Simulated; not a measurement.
## How much does Li in Al(100), 2x2 scatter?

The cell holds 48 atoms: 47 Al and 1 Li. Cell: a = 5.725 Å, b = 5.725 Å, c = 24.288 Å, α = 90.0°, β = 90.0°, γ = 90.0°. It derives from Al. Regions: lead, 24 atoms (24 Al); scattering region, 24 atoms (23 Al and 1 Li). The structure is stacked along c, and the current runs across the ab planes.

* method: plane-wave DFT, PBE, PAW files; relaxation with the lead's layers held; PAW set soft_1 (and 2 further levels or steps)
* program: unnamed code
* settings of one run: cutoff 420 eV, 4×4×1 k-mesh, Fermi-Dirac occupations, smearing width 0.1 eV, face Al(100), defect Li, site substitutional, lateral cell 2x2, PAW set soft 1
* cost: 3 runs, 7.7 min in all on 4 threads of Arm Neoverse V1, shared host (the runs of this entry)
* notes: The program’s warnings: symmetry narrowed by constraints.
* share of channels that pass, rigid: 0.875
* area resistance, rigid: 0.0962 fΩ m²
* resistivity per at.% from the area resistance, times 3/4, rigid: 1.43 µΩ cm
* share of channels that pass, relaxed: 0.888
* area resistance, relaxed: 0.0866 fΩ m²
* resistivity per at.% from the area resistance, times 3/4, relaxed: 1.28 µΩ cm

The plane of defects adds 0.087 fΩ m². Scaled to one atomic per cent that is 1.7 µΩ cm as it stands and 1.3 with the factor 3/4 for isotropic scattering on a spherical Fermi surface. These are rough estimates of the dilute value, not bounds. One Li in each 2x2 cell reflects 11 % of the lead's channels.

[Hosts, paths, dates, database ids (printed as entryN), source tags and the programs' standing remarks are cut or masked in the printed files.]
